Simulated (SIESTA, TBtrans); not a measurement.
**1 layer of Au in Rh(111), on the host's in-plane sites: electron transport, first of a series**

How does the conductance change along a series of junctions, the first being 1 layer of Au in Rh(111), on the host's in-plane sites? The current runs along the third cell vector; the first and last atoms are layers of the leads.

Main program and level: SIESTA 5.4.2 and TBtrans 5.4.2; PBEsol, numerical atomic orbitals (DZP), PseudoDojo norm-conserving files converted to PSML; Green functions with half-infinite leads, in the first sound run; inputs show where later runs differ.

Most raw output is cut from this account.

**1. The structure**

The cell holds 15 atoms: 14 Rh and 1 Au. Cell: a = 2.708 Å, b = 2.708 Å, c = 33.811 Å, α = 90.0°, β = 90.0°, γ = 60.0°. Regions: left electrode layer, 3 atoms (3 Rh); scattering region, 9 atoms (8 Rh and 1 Au); right electrode layer, 3 atoms (3 Rh). The structure's axis is c.

As a file:

```xyz
15
Lattice="2.7082 0.0000 0.0000 1.3541 2.3454 0.0000 0.0000 0.0000 33.8115" Properties=species:S:1:pos:R:3 pbc="T T T"
Rh    0.0000    0.0000    1.1056
Rh    1.3541    0.7818    3.3169
Rh    2.7082    1.5636    5.5281
Rh    0.0000    0.0000    7.7394
Rh    1.3541    0.7818    9.9506
Rh    2.7082    1.5636   12.1619
Au    0.0000    0.0000   14.6945
Rh    1.3541    0.7818   17.2271
Rh    2.7082    1.5636   19.4384
Rh    0.0000    0.0000   21.6496
Rh    1.3541    0.7818   23.8609
Rh    2.7082    1.5636   26.0721
Rh    0.0000    0.0000   28.2834
Rh    1.3541    0.7818   30.4946
Rh    2.7082    1.5636   32.7059
```

**2. Bulk run of the lead**

The half-infinite leads enter through self-energies, which come from the Hamiltonian of one bulk principal layer. This run also gives the lead's Fermi level, to which the junction is matched.

The input, ELEC.fdf:

```
SystemLabel ELEC
NumberOfAtoms 3
NumberOfSpecies 2
%block ChemicalSpeciesLabel
  1 45 Rh
  2 79 Au
%endblock ChemicalSpeciesLabel
LatticeConstant 1.0 Ang
%block LatticeVectors
  2.708219 0.000000 0.000000
  1.354109 2.345386 0.000000
  0.000000 0.000000 6.633755
%endblock LatticeVectors
AtomicCoordinatesFormat Ang
%block AtomicCoordinatesAndAtomicSpecies
  0.000000 0.000000 1.105626 1
  1.354109 0.781795 3.316877 1
  2.708219 1.563591 5.528129 1
%endblock AtomicCoordinatesAndAtomicSpecies
XC.Functional GGA
XC.Authors PBEsol
PAO.BasisSize DZP
PAO.EnergyShift 0.01 Ry
PAO.SplitNorm 0.15
Mesh.Cutoff 300 Ry
ElectronicTemperature 300 K
Spin non-polarized
MaxSCFIterations 200
SCF.MustConverge true
SCF.DM.Tolerance 0.0001
SCF.H.Tolerance 0.001 eV
SCF.Mixer.Method Pulay
SCF.Mixer.Weight 0.05
SCF.Mixer.History 10
WriteMullikenPop 1
%block kgrid.MonkhorstPack
  10 0 0 0.0
  0 10 0 0.0
  0 0 14 0.0
%endblock kgrid.MonkhorstPack
Diag.ParallelOverK true
TS.HS.Save true
TS.DE.Save true
```

The run is started by

```
$ OMP_NUM_THREADS=1 mpirun -n 4 siesta ELEC.fdf > s0.lead.out
```

Run time: 15 s. Hardware: 4 MPI ranks of Arm Neoverse V1, shared host; peak memory 0.76 GiB.

This step gave:

```yaml
free_energy: -9565.9515 eV
fermi_energy: -3.313 eV
orbitals: 57
largest_coupling_past_the_next_principal_layer: 0 eV
```

SIESTA lists orbital radii in bohr. The longest on the lead's atoms, 7.24 bohr, is 3.83 Å, so two such orbitals overlap up to 7.66 Å; the nearest atoms of layers two apart are 8.98 Å apart. The projectors of the pseudopotentials let the Hamiltonian reach a little farther than the overlap.

A principal layer may touch only the next one. The stored Hamiltonian has no element past the next layer.

**3. The junction at zero bias, 15 atoms, case layers 1**

This step: PBEsol, numerical atomic orbitals (DZP), PseudoDojo norm-conserving files converted to PSML; periodic run of the junction (SIESTA 5.4.2).

The junction runs as a periodic cell, and its Hamiltonian is saved for the transmission.

The input, DEV.fdf:

```
SystemLabel DEV
NumberOfAtoms 15
NumberOfSpecies 2
%block ChemicalSpeciesLabel
  1 45 Rh
  2 79 Au
%endblock ChemicalSpeciesLabel
LatticeConstant 1.0 Ang
%block LatticeVectors
  2.708219 0.000000 0.000000
  1.354109 2.345386 0.000000
  0.000000 0.000000 33.811495
%endblock LatticeVectors
AtomicCoordinatesFormat Ang
%block AtomicCoordinatesAndAtomicSpecies
  0.000000 0.000000 1.105626 1
  1.354109 0.781795 3.316877 1
  2.708219 1.563591 5.528129 1
  0.000000 0.000000 7.739380 1
  1.354109 0.781795 9.950632 1
  2.708219 1.563591 12.161883 1
  0.000000 0.000000 14.694496 2
  1.354109 0.781795 17.227109 1
  2.708219 1.563591 19.438360 1
  0.000000 0.000000 21.649612 1
  1.354109 0.781795 23.860863 1
  2.708219 1.563591 26.072115 1
  0.000000 0.000000 28.283366 1
  1.354109 0.781795 30.494618 1
  2.708219 1.563591 32.705870 1
%endblock AtomicCoordinatesAndAtomicSpecies
XC.Functional GGA
XC.Authors PBEsol
PAO.BasisSize DZP
PAO.EnergyShift 0.01 Ry
PAO.SplitNorm 0.15
Mesh.Cutoff 300 Ry
ElectronicTemperature 300 K
Spin non-polarized
MaxSCFIterations 200
SCF.MustConverge true
SCF.DM.Tolerance 0.0001
SCF.H.Tolerance 0.001 eV
SCF.Mixer.Method Pulay
SCF.Mixer.Weight 0.05
SCF.Mixer.History 10
WriteMullikenPop 1
%block kgrid.MonkhorstPack
  10 0 0 0.0
  0 10 0 0.0
  0 0 2 0.0
%endblock kgrid.MonkhorstPack
%block TS.Elecs
  Left
  Right
%endblock TS.Elecs
%block TS.Elec.Left
  HS ELEC.TSHS
  DM-init bulk
  chemical-potential Left
  semi-inf-direction -A3
  electrode-position 1
  bulk true
  Eta 0.0001 eV
  Out-of-core true
  tbt.Out-of-core false
%endblock TS.Elec.Left
%block TS.Elec.Right
  HS ELEC.TSHS
  DM-init bulk
  chemical-potential Right
  semi-inf-direction +A3
  electrode-position end -1
  bulk true
  Eta 0.0001 eV
  Out-of-core true
  tbt.Out-of-core false
%endblock TS.Elec.Right
%block TS.ChemPots
  Left
  Right
%endblock TS.ChemPots
%block TS.ChemPot.Left
  mu V/2
  contour.eq
    begin
      C-Left
      T-Left
    end
%endblock TS.ChemPot.Left
%block TS.Contour.C-Left
  part circle
  from -130.0 eV + V/2 to -10 kT + V/2
  points 40
  method g-legendre
%endblock TS.Contour.C-Left
%block TS.Contour.T-Left
  part tail
  from prev to inf
  points 10
  method g-fermi
%endblock TS.Contour.T-Left
%block TS.ChemPot.Right
  mu -V/2
  contour.eq
    begin
      C-Right
      T-Right
    end
%endblock TS.ChemPot.Right
%block TS.Contour.C-Right
  part circle
  from -130.0 eV - V/2 to -10 kT - V/2
  points 40
  method g-legendre
%endblock TS.Contour.C-Right
%block TS.Contour.T-Right
  part tail
  from prev to inf
  points 10
  method g-fermi
%endblock TS.Contour.T-Right
TS.Elecs.Neglect.Principal true
TS.Contours.Eq.Pole 2.5 eV
%block TS.Contours.nEq
  neq
%endblock TS.Contours.nEq
%block TS.Contour.nEq.neq
  part line
  from -|V|/2 - 5 kT to |V|/2 + 5 kT
  delta 0.02 eV
  method mid-rule
%endblock TS.Contour.nEq.neq
Diag.ParallelOverK true
SaveElectrostaticPotential true
DM.UseSaveDM true
SolutionMethod diagon
TS.HS.Save true
```

The run is started by

```
$ OMP_NUM_THREADS=1 mpirun -n 4 siesta DEV.fdf > s0.scf0.out
```

It took 2.2 min on 4 MPI ranks; peak memory 1 GiB.

This step gave:

| Quantity | Value |
| --- | --- |
| free energy | -48650.8554 eV |
| Fermi energy | -3.200 eV |
| orbitals | 285 |
| lead step | -0.001275 eV |

This run is periodic; the leads' self-energies come in only at the next step. Counted from each run's Fermi level, the end layer's on-site energies lie 0.0013 eV from those of the bulk electrode, a small step on average.

**4. T(E) at 0 V, 15 atoms, case layers 1**

This step: PBEsol, numerical atomic orbitals (DZP), PseudoDojo norm-conserving files converted to PSML; Hamiltonian of the periodic cell between leads' self-energies (TBtrans 5.4.2).

T(E) comes from the Green function of the saved Hamiltonian with both leads attached, energy by energy.

The input, TBT.fdf:

```
TS.Voltage 0 eV
TBT.HS DEV.TSHS
%block TBT.k
  18 0 0 0.0
  0 18 0 0.0
  0 0 1 0.0
%endblock TBT.k
%block TBT.Contour.line
  from -1.02 eV to 1.02 eV
  delta 0.04 eV
  method mid-rule
%endblock TBT.Contour.line
TBT.T.Bulk true
TBT.DOS.Gf true
TBT.T.Eig 0
TBT.Elecs.Eta 0.0001 eV
%include DEV.fdf
```

The run is started by

```
$ OMP_NUM_THREADS=1 mpirun -n 4 tbtrans TBT.fdf > s0.tbt0.out
```

It took 57 s on 4 MPI ranks; peak memory 0.23 GiB.

This step gave:

```
transmission at the Fermi level : 0.8398
open channels of the lead       : 1.777
conductance                     : 0.8565 G₀
conductance per area            : 1.04e15 S/m²
```

One spin. Transmission against energy, zero at the Fermi level:

```tsv
energy (eV)	transmission
-1.000	0.741
-0.960	0.765
-0.880	0.713
-0.840	0.704
-0.800	0.742
-0.720	0.731
-0.680	0.699
-0.640	0.687
-0.560	0.719
-0.520	0.717
-0.480	0.727
-0.440	0.717
-0.400	0.669
-0.360	0.700
-0.280	0.700
-0.240	0.721
-0.200	0.751
-0.120	0.845
-0.080	0.854
-0.040	0.870
0.000	0.840
0.040	0.873
0.080	0.859
0.120	0.845
0.160	0.874
0.200	0.872
0.240	0.806
0.280	0.854
0.360	0.761
0.400	0.736
0.440	0.731
0.520	0.663
0.560	0.611
0.640	0.492
0.680	0.461
0.720	0.444
0.800	0.443
0.840	0.450
0.880	0.441
0.960	0.472
1.000	0.490
```

At the mean Fermi level; k in fractions of b1, b2. Transmission by k, the first 40 of 164 rows:

```tsv
k1	k2	weight	t
-0.4444	3.08e-17	0.006173	1.334
-0.3889	2.11e-17	0.006173	1.057
-0.3333	1.52e-17	0.006173	1.175
-0.2778	5.52e-18	0.006173	1.039
-0.2222	1.54e-17	0.006173	1.022
-0.1667	7.61e-18	0.006173	0.9005
-0.1111	7.70e-18	0.006173	0.6634
-0.05556	3.85e-18	0.006173	0.3401
0	0	0.003086	0.5883
0.5	-1.33e-18	0.003086	1.49
-0.4444	0.05556	0.006173	0.4753
-0.3889	0.05556	0.006173	0.9989
-0.3333	0.05556	0.006173	1.067
-0.2778	0.05556	0.006173	0.9706
-0.2222	0.05556	0.006173	1.03
-0.1667	0.05556	0.006173	0.9569
-0.1111	0.05556	0.006173	0.782
-0.05556	0.05556	0.006173	0.5597
0	0.05556	0.006173	0.3401
0.05556	0.05556	0.006173	0.3401
0.1111	0.05556	0.006173	0.5597
0.1667	0.05556	0.006173	0.782
0.2222	0.05556	0.006173	0.9568
0.2778	0.05556	0.006173	1.03
0.3333	0.05556	0.006173	0.9699
0.3889	0.05556	0.006173	1.067
0.4444	0.05556	0.006173	0.9991
0.5	0.05556	0.006173	0.4753
-0.4444	0.1111	0.006173	0.681
-0.3889	0.1111	0.006173	0.3891
-0.3333	0.1111	0.006173	1.01
-0.2778	0.1111	0.006173	0.9952
-0.2222	0.1111	0.006173	0.8823
-0.1667	0.1111	0.006173	0.9697
-0.1111	0.1111	0.006173	0.8754
-0.05556	0.1111	0.006173	0.782
0	0.1111	0.006173	0.6634
0.05556	0.1111	0.006173	0.5597
0.1111	0.1111	0.006173	0.6634
0.1667	0.1111	0.006173	0.782
```

Mulliken DOS an atom, one spin over height of the atomic layer and energy from the Fermi level.

Ten even steps from '0' (0.05 states/eV) to '9' (1.68 states/eV), each cell a mean:
```
111011111
112021112
212021223
322022333
443034434
554045556
764046777
754055666
565056555
466066444
455055344
335053333
334043233
334143323
445154433
445154334
335143334
335153333
235153232
539293542
334143344
434143434
```
Columns: height of the atomic layer (Å) from 7.74 to 26.1 (not evenly spaced); rows upwards: energy from the Fermi level (eV) from -1 to 1.

One spin. The open channels of the lead by energy, zero at the Fermi level:

```tsv
energy (eV)	open channels of the lead
-1.000	1.84
-0.960	1.85
-0.880	1.76
-0.840	1.72
-0.800	1.68
-0.720	1.65
-0.680	1.67
-0.640	1.67
-0.560	1.74
-0.520	1.78
-0.440	1.85
-0.400	1.83
-0.360	1.79
-0.280	1.72
-0.240	1.68
-0.200	1.66
-0.120	1.74
-0.080	1.74
-0.040	1.74
0.000	1.78
0.040	1.91
0.080	1.98
0.120	1.96
0.200	2.04
0.240	1.91
0.280	2.05
0.360	2.00
0.400	1.92
0.440	1.96
0.520	1.56
0.560	1.41
0.640	1.11
0.680	1.09
0.720	0.965
0.800	0.989
0.840	0.731
0.880	0.749
0.960	0.657
1.000	0.620
```

One spin; device region. Table of density of states, device by energy, zero at the Fermi level; read off at these points:

```tsv
energy (eV)	density of states, device (states/eV)
-1.000	6.57
-0.960	6.08
-0.880	5.65
-0.840	5.33
-0.800	12.8
-0.720	5.49
-0.680	5.22
-0.640	5.35
-0.560	5.98
-0.520	5.64
-0.440	6.56
-0.400	6.03
-0.360	6.45
-0.280	6.50
-0.240	5.16
-0.200	5.08
-0.120	5.29
-0.080	5.26
-0.040	5.62
0.000	6.89
0.040	6.61
0.080	6.70
0.120	7.21
0.200	7.73
0.240	7.51
0.280	9.02
0.360	8.57
0.400	8.89
0.440	9.80
0.520	7.56
0.560	7.04
0.640	5.06
0.680	4.69
0.720	3.94
0.800	3.38
0.840	4.31
0.880	2.40
0.960	2.20
1.000	1.78
```

The conductance is 0.857 G0. By hand: With G0 = 2e²/h = 77.48 µS, G = 0.857 × 77.48 µS = 66.4 µS, a resistance of 15.1 kΩ a cell. Per area that is a resistance of 9.6e-4 Ω µm², or 0.505 fΩ m² once the contact resistance of the lead's 1.813 channels (thermal mean) is taken off.

**5. The junction at zero bias, 15 atoms, case layers 2**

This step: PBEsol, numerical atomic orbitals (DZP), PseudoDojo norm-conserving files converted to PSML; periodic run of the junction (SIESTA 5.4.2).

System of this step: 2 layers of Au in Rh(111), on the host's in-plane sites. The cell holds 15 atoms: 13 Rh and 2 Au. Its edges and angles: a = 2.708 Å, b = 2.708 Å, c = 34.454 Å, α = 90.0°, β = 90.0°, γ = 60.0°. Regions: left electrode layer, 3 atoms (3 Rh); scattering region, 9 atoms (7 Rh and 2 Au); right electrode layer, 3 atoms (3 Rh). The structure's axis is c.

Changed here: layers 2.

Edit DEV.fdf of step 3 so:

```diff
@@ -11,3 +11,3 @@
   1.354109 2.345386 0.000000
-  0.000000 0.000000 33.811495
+  0.000000 0.000000 34.454218
 %endblock LatticeVectors
@@ -22,10 +22,10 @@
   0.000000 0.000000 14.694496 2
-  1.354109 0.781795 17.227109 1
-  2.708219 1.563591 19.438360 1
-  0.000000 0.000000 21.649612 1
-  1.354109 0.781795 23.860863 1
-  2.708219 1.563591 26.072115 1
-  0.000000 0.000000 28.283366 1
-  1.354109 0.781795 30.494618 1
-  2.708219 1.563591 32.705870 1
+  1.354109 0.781795 17.548470 2
+  2.708219 1.563591 20.081083 1
+  0.000000 0.000000 22.292334 1
+  1.354109 0.781795 24.503586 1
+  2.708219 1.563591 26.714837 1
+  0.000000 0.000000 28.926089 1
+  1.354109 0.781795 31.137340 1
+  2.708219 1.563591 33.348592 1
 %endblock AtomicCoordinatesAndAtomicSpecies
```

The run is started by

```
$ OMP_NUM_THREADS=1 mpirun -n 4 siesta DEV.fdf > s1.scf0.out
```

It took 2.3 min on 4 MPI ranks; peak memory 1 GiB.

Counted from each run's Fermi level, the end layer's on-site energies lie 0.0035 eV from those of the bulk electrode, a small step on average.

**6. Transmission at zero bias, 15 atoms, case layers 2**

This step: PBEsol, numerical atomic orbitals (DZP), PseudoDojo norm-conserving files converted to PSML; Hamiltonian of the periodic cell between leads' self-energies (TBtrans 5.4.2).

TBT.fdf is that of step 4.

The run is started by

```
$ OMP_NUM_THREADS=1 mpirun -n 4 tbtrans TBT.fdf > s1.tbt0.out
```

The job ended after 55 s (4 MPI ranks; peak memory 0.23 GiB).

One spin. The transmission by energy, zero at the Fermi level:

energy (eV), transmission and a bar from the least value:
```
   -1.000      0.478 ###############
   -0.960      0.492 ################
   -0.880      0.435 ########
   -0.840      0.419 ######
   -0.800      0.413 #####
   -0.720      0.473 ##############
   -0.680      0.510 ###################
   -0.640      0.498 #################
   -0.560      0.500 ##################
   -0.520      0.530 ######################
   -0.440      0.502 ##################
   -0.400      0.473 ##############
   -0.360      0.475 ##############
   -0.280      0.490 ################
   -0.240      0.510 ###################
   -0.200      0.500 ##################
   -0.120      0.555 #########################
   -0.080      0.553 #########################
   -0.040      0.563 ##########################
    0.000      0.528 ######################
    0.040      0.566 ###########################
    0.080      0.580 #############################
    0.120      0.576 ############################
    0.200      0.567 ###########################
    0.240      0.524 #####################
    0.280      0.571 ############################
    0.320      0.588 ##############################
    0.360      0.582 #############################
    0.400      0.531 ######################
    0.440      0.534 ######################
    0.520      0.533 ######################
    0.560      0.487 ################
    0.640      0.476 ##############
    0.680      0.524 #####################
    0.720      0.450 ###########
    0.800      0.385 #
    0.840      0.376 
    0.880      0.375 
    0.960      0.413 #####
    1.000      0.427 #######
```

The conductance is 0.551 G0, 0.64 times that of the case layers 1. Per area that is a resistance of 0.00149 Ω µm², or 1.03 fΩ m² once the contact resistance of the lead's 1.813 channels (thermal mean) is taken off.

**7. The junction at zero bias, 15 atoms, case layers 3**

This step: PBEsol, numerical atomic orbitals (DZP), PseudoDojo norm-conserving files converted to PSML; periodic run of the junction (SIESTA 5.4.2).

System of this step: 3 layers of Au in Rh(111), on the host's in-plane sites. The cell holds 15 atoms: 12 Rh and 3 Au. Its edges and angles: a = 2.708 Å, b = 2.708 Å, c = 35.097 Å, α = 90.0°, β = 90.0°, γ = 60.0°. Regions: left electrode layer, 3 atoms (3 Rh); scattering region, 9 atoms (6 Rh and 3 Au); right electrode layer, 3 atoms (3 Rh). The structure's axis is c.

Changed here: layers 3.

Edit DEV.fdf of step 5 so:

```diff
@@ -11,3 +11,3 @@
   1.354109 2.345386 0.000000
-  0.000000 0.000000 34.454218
+  0.000000 0.000000 35.096940
 %endblock LatticeVectors
@@ -23,9 +23,9 @@
   1.354109 0.781795 17.548470 2
-  2.708219 1.563591 20.081083 1
-  0.000000 0.000000 22.292334 1
-  1.354109 0.781795 24.503586 1
-  2.708219 1.563591 26.714837 1
-  0.000000 0.000000 28.926089 1
-  1.354109 0.781795 31.137340 1
-  2.708219 1.563591 33.348592 1
+  2.708219 1.563591 20.402444 2
+  0.000000 0.000000 22.935057 1
+  1.354109 0.781795 25.146308 1
+  2.708219 1.563591 27.357560 1
+  0.000000 0.000000 29.568811 1
+  1.354109 0.781795 31.780063 1
+  2.708219 1.563591 33.991314 1
 %endblock AtomicCoordinatesAndAtomicSpecies
```

The run is started by

```
$ OMP_NUM_THREADS=1 mpirun -n 4 siesta DEV.fdf > s2.scf0.out
```

Wall time 2.4 min (4 MPI ranks); peak memory 1 GiB.

Counted from each run's Fermi level, the end layer's on-site energies lie 5.5e-4 eV from those of the bulk electrode, a small step on average.

**8. T(E) at 0 V, 15 atoms, case layers 3**

This step: PBEsol, numerical atomic orbitals (DZP), PseudoDojo norm-conserving files converted to PSML; Hamiltonian of the periodic cell between leads' self-energies (TBtrans 5.4.2).

TBT.fdf is that of step 6.

The run is started by

```
$ OMP_NUM_THREADS=1 mpirun -n 4 tbtrans TBT.fdf > s2.tbt0.out
```

It took 55 s on 4 MPI ranks; peak memory 0.23 GiB.

One spin. Transmission against energy, zero at the Fermi level:

```tsv
energy (eV)	transmission
-1.000	0.443
-0.960	0.442
-0.880	0.407
-0.840	0.376
-0.800	0.355
-0.720	0.385
-0.680	0.383
-0.640	0.412
-0.600	0.479
-0.560	0.447
-0.520	0.422
-0.440	0.431
-0.400	0.396
-0.360	0.382
-0.280	0.388
-0.240	0.399
-0.200	0.434
-0.120	0.488
-0.080	0.508
-0.040	0.507
0.000	0.507
0.040	0.508
0.080	0.525
0.120	0.512
0.160	0.533
0.200	0.532
0.240	0.482
0.280	0.521
0.360	0.516
0.400	0.540
0.440	0.547
0.520	0.483
0.560	0.425
0.640	0.397
0.680	0.395
0.720	0.373
0.800	0.365
0.840	0.326
0.880	0.318
0.960	0.323
1.000	0.330
```

The conductance is 0.508 G0, 0.59 times that of the case layers 1. Per area that is a resistance of 0.00161 Ω µm², or 1.16 fΩ m² once the contact resistance of the lead's 1.813 channels (thermal mean) is taken off.

**9. The junction at zero bias, 18 atoms, case layers 4**

This step: PBEsol, numerical atomic orbitals (DZP), PseudoDojo norm-conserving files converted to PSML; periodic run of the junction (SIESTA 5.4.2).

System of this step: 4 layers of Au in Rh(111), on the host's in-plane sites. The cell holds 18 atoms: 14 Rh and 4 Au. Cell: a = 2.708 Å, b = 2.708 Å, c = 42.373 Å, α = 90.0°, β = 90.0°, γ = 60.0°. Regions: left electrode layer, 3 atoms (3 Rh); scattering region, 12 atoms (8 Rh and 4 Au); right electrode layer, 3 atoms (3 Rh). The structure's axis is c.

Changed here: layers 4.

Edit DEV.fdf of step 7 so:

```diff
@@ -1,3 +1,3 @@
 SystemLabel DEV
-NumberOfAtoms 15
+NumberOfAtoms 18
 NumberOfSpecies 2
@@ -11,3 +11,3 @@
   1.354109 2.345386 0.000000
-  0.000000 0.000000 35.096940
+  0.000000 0.000000 42.373417
 %endblock LatticeVectors
@@ -24,8 +24,11 @@
   2.708219 1.563591 20.402444 2
-  0.000000 0.000000 22.935057 1
-  1.354109 0.781795 25.146308 1
-  2.708219 1.563591 27.357560 1
-  0.000000 0.000000 29.568811 1
-  1.354109 0.781795 31.780063 1
-  2.708219 1.563591 33.991314 1
+  0.000000 0.000000 23.256418 2
+  1.354109 0.781795 25.789030 1
+  2.708219 1.563591 28.000282 1
+  0.000000 0.000000 30.211533 1
+  1.354109 0.781795 32.422785 1
+  2.708219 1.563591 34.634036 1
+  0.000000 0.000000 36.845288 1
+  1.354109 0.781795 39.056540 1
+  2.708219 1.563591 41.267791 1
 %endblock AtomicCoordinatesAndAtomicSpecies
```

The run is started by

```
$ OMP_NUM_THREADS=1 mpirun -n 4 siesta DEV.fdf > s3.scf0.out
```

Wall time 4.2 min (4 MPI ranks); peak memory 1.1 GiB.

Counted from each run's Fermi level, the end layer's on-site energies lie 0.0010 eV from those of the bulk electrode, a small step on average.

(Part 1 of 2 ends here.)

[Logs are printed without paths, hosts, clocks, repeated set-up lines and the standing remarks that a program may print on its own settings, such as how far it seeks lower states.]

[Hosts, paths, dates, database ids (printed as entryN), source tags and the programs' standing remarks are cut or masked in the printed files.]
